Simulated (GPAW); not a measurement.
# Te2W (bilayer of trigonal-prismatic sheets, stacked parallel): G0W0 on several meshes in GPAW

How does the mesh move the gap of Te2W (bilayer of trigonal-prismatic sheets, stacked parallel)?

Main program and level: GPAW 26.7.0; LDA and many-body steps on it, plane waves.

Most raw output is cut from this account.

### 1. Starting point

The cell holds 6 atoms: 2 W and 4 Te. Cell: a = 3.466 Å, b = 3.466 Å, c = 21.500 Å, α = 90.0°, β = 90.0°, γ = 120.0°. It derives from Te2W. Vacuum lies along c.

As a file:

```xyz
6
Lattice="3.4660 0.0000 0.0000 -1.7330 3.0016 0.0000 0.0000 0.0000 21.5000" Properties=species:S:1:pos:R:3
W     0.0000    2.0011    7.2909
Te    1.7330    1.0005    9.0903
Te    1.7330    1.0005    5.4951
W     3.4660    0.0000   14.2080
Te    0.0000    2.0011   16.0049
Te    0.0000    2.0011   12.4108
```

The structure was relaxed with LDA. The runs that relaxed it are not among those shown. Spin-orbit coupling is left out unless a step names it.

### 2. Empty states on the mesh, 9×9×1 mesh, 373 bands

This step: GPAW 26.7.0; DFT, LDA, plane waves, PAW.

The sums over transitions need many empty states on a uniform mesh; this step solves for them.

Contents of run.py:

```python
import json
import numpy as np
from gpaw.mpi import world
from gpaw import GPAW

calc = GPAW('gs.gpw').fixed_density(kpts={'size': (9, 9, 1), 'gamma': True},
    parallel={'domain': 1, 'band': 1},
    txt='nscf.txt')
calc.diagonalize_full_hamiltonian(nbands=373)
calc.write('full.gpw', mode='all')
res = {}
kpts = calc.get_ibz_k_points()
res['kpts'] = kpts
res['eigenvalues'] = [calc.get_eigenvalues(kpt=k) for k in range(len(kpts))]
res['n_electrons'] = calc.get_number_of_electrons()

if world.rank == 0:
    with open('result.json', 'w') as f:
        json.dump(res, f, default=lambda x: x.tolist())
```

Command:

```sh
mpirun -n 8 gpaw python run.py
```

Run time: 6.4 min. Hardware: 8 MPI ranks of Arm Neoverse V1, shared host; peak memory 14 GiB.

This step gave:

```yaml
gap: 1.174 eV
k_of_the_valence_top: 0.3333, 0.3333, 0
k_of_the_conduction_bottom: 0.3333, 0.3333, 0
least_direct_gap: 1.174 eV
k_points_computed: 12
lowest_point_of_the_top_converged_band_above_the_valence_top: 70.2903 eV
```

On this mesh the gap is 1.174 eV.

### 3. 9×9×1

G0W0 replaces the xc potential by the self-energy, built once from these orbitals. Only a window of levels is corrected, while the sums run over the empty bands that the input names.

This step: G0W0 on LDA, plane waves, PAW.

Contents of run.py:

```python
import json
import numpy as np
from gpaw.mpi import world
from gpaw.response.g0w0 import G0W0

gw = G0W0('full.gpw',
    filename='gw',
    kpts=[0, 6],
    bands=(24, 28),
    ecut=48,
    nbands=168,
    truncation='2D',
    integrate_gamma='sphere',
    q0_correction=True,
    frequencies={'type': 'nonlinear', 'domega0': 0.15, 'omega2': 15.0},
    eta=0.1,
    nblocksmax=True)
gw.calculate()
res = {mode: {k: v for k, v in r.items() if k != 'sigma_eskwn'}
       for mode, r in gw.all_results.items()}

if world.rank == 0:
    with open('result.json', 'w') as f:
        json.dump(res, f, default=lambda x: x.tolist())
```

Command:

```sh
mpirun -n 8 gpaw python run.py
```

Run time: 7.4 min. Hardware: 8 MPI ranks; peak memory 4.1 GiB.

This step gave:

* G0W0 gap on the points computed: 1.739 eV
* least direct G0W0 gap on the computed points: 1.739 eV
* Z at the valence top: 0.7366
* Z at the conduction bottom: 0.7351
* starting gap on the mesh: 1.174 eV
* k of the valence top: 0.3333, 0.3333, 0
* k of the conduction bottom: 0.3333, 0.3333, 0

The gap on the mesh goes from 1.17 eV to 1.74 eV, a correction of +0.57 eV.

### 4. Empty states on the mesh, 6×6×1 mesh, 178 bands

This step: DFT, LDA, plane waves, PAW.

Contents of run.py:

```python
import json
import numpy as np
from gpaw.mpi import world
from gpaw import GPAW

calc = GPAW('gs.gpw').fixed_density(kpts={'size': (6, 6, 1), 'gamma': True},
    nbands=207,
    convergence={'bands': 178},
    update_fermi_level=True,
    txt='nscf.txt')
calc.write('full.gpw', mode='all')
res = {}
kpts = calc.get_ibz_k_points()
res['kpts'] = kpts
res['eigenvalues'] = [calc.get_eigenvalues(kpt=k) for k in range(len(kpts))]
res['n_electrons'] = calc.get_number_of_electrons()

if world.rank == 0:
    with open('result.json', 'w') as f:
        json.dump(res, f, default=lambda x: x.tolist())
```

Command:

```sh
mpirun -n 8 gpaw python run.py
```

Wall time 96 s (8 MPI ranks); peak memory 1.7 GiB.

Numbers from this step:

- gap: 1.174 eV
- k of the valence top: 0.3333, 0.3333, 0
- k of the conduction bottom: 0.3333, 0.3333, 0
- least direct gap: 1.174 eV
- k points computed: 7
- lowest point of the top converged band, above the valence top: 39.30 eV

On this mesh the gap is 1.174 eV.

### 5. 6×6×1

This step: G0W0 on LDA, plane waves, PAW.

Contents of run.py:

```python
import json
import numpy as np
from gpaw.mpi import world
from gpaw.response.g0w0 import G0W0

gw = G0W0('full.gpw',
    filename='gw',
    kpts=[0, 4],
    bands=(24, 28),
    ecut=48,
    nbands=168,
    truncation='2D',
    integrate_gamma='sphere',
    q0_correction=True,
    frequencies={'type': 'nonlinear', 'domega0': 0.15, 'omega2': 15.0},
    eta=0.1,
    nblocksmax=True)
gw.calculate()
res = {mode: {k: v for k, v in r.items() if k != 'sigma_eskwn'}
       for mode, r in gw.all_results.items()}

if world.rank == 0:
    with open('result.json', 'w') as f:
        json.dump(res, f, default=lambda x: x.tolist())
```

Command:

```sh
mpirun -n 8 gpaw python run.py
```

Elapsed: 2.6 min, on 8 MPI ranks; peak memory 3 GiB; 16 min of CPU time.

This step gave:

| Property | Result |
| --- | --- |
| G0W0 gap on the points computed | 1.589 eV |
| least direct G0W0 gap on the computed points | 1.589 eV |
| Z at the valence top | 0.7321 |
| Z at the conduction bottom | 0.7279 |
| starting gap on the mesh | 1.174 eV |
| k of the valence top | 0.3333, 0.3333, 0 |
| k of the conduction bottom | 0.3333, 0.3333, 0 |

Against G0W0 in GPAW (9×9×1 mesh, 168 bands, screening to 48 eV, full frequency, Hilbert transform), the gap moves by −0.150 eV.

### 6. Side by side

Times are wall times on 8 MPI ranks of Arm Neoverse V1, shared host. The host was busy with other work, so they are no guide to cost.

| run | mesh | bands | screening cutoff (eV) | DFT gap (eV) | gap on the mesh (eV) | direct (eV) | time |
| --- | --- | --- | --- | --- | --- | --- | --- |
| 9×9×1 | 9×9×1 | 168 | 48 | 1.174 | 1.739 | 1.739 | 7.4 min |
| 6×6×1 | 6×6×1 | 168 | 48 | 1.174 | 1.589 | 1.589 | 2.6 min |

### 7. What came out

| Item | Value |
| --- | --- |
| 9×9×1 | 1.739 eV |
| 6×6×1 | 1.589 eV |
| known limits | not at the basis limit; no spin-orbit coupling |

6×6×1: −0.150 eV against 9×9×1. Bands and cutoff are finite, so the gap is not at the basis limit. The miss can reach some tenths of an eV and take either sign; the mesh is an error of its own. These stock PAW sets were not made for GW; the filled d or f shell of Te and W lies in the frozen core, which bears on start and correction. In the G0W0 runs levels were corrected at 2 k points alone, so a gap called «on the mesh» is the least over those, and an edge elsewhere would be missed. A denser mesh or path gives a starting gap of 1.12 eV: the GW mesh misses a band edge, so its gaps are not the fundamental one. The many-body steps are scalar-relativistic: spin-orbit coupling is not in them.

[Paths, hosts, dates, memory and timing lines, banners, echoed tables and standing remarks are left out of the program output.]

[Logs are printed without paths, hosts, clocks, repeated set-up lines and the standing remarks that a program may print on its own settings, such as how far it seeks lower states.]

[Runs of the session that timed out or met a known fault of the program may be left out.]

[Hosts, paths, dates, database ids (printed as entryN), source tags and the programs' standing remarks are cut or masked in the printed files.]
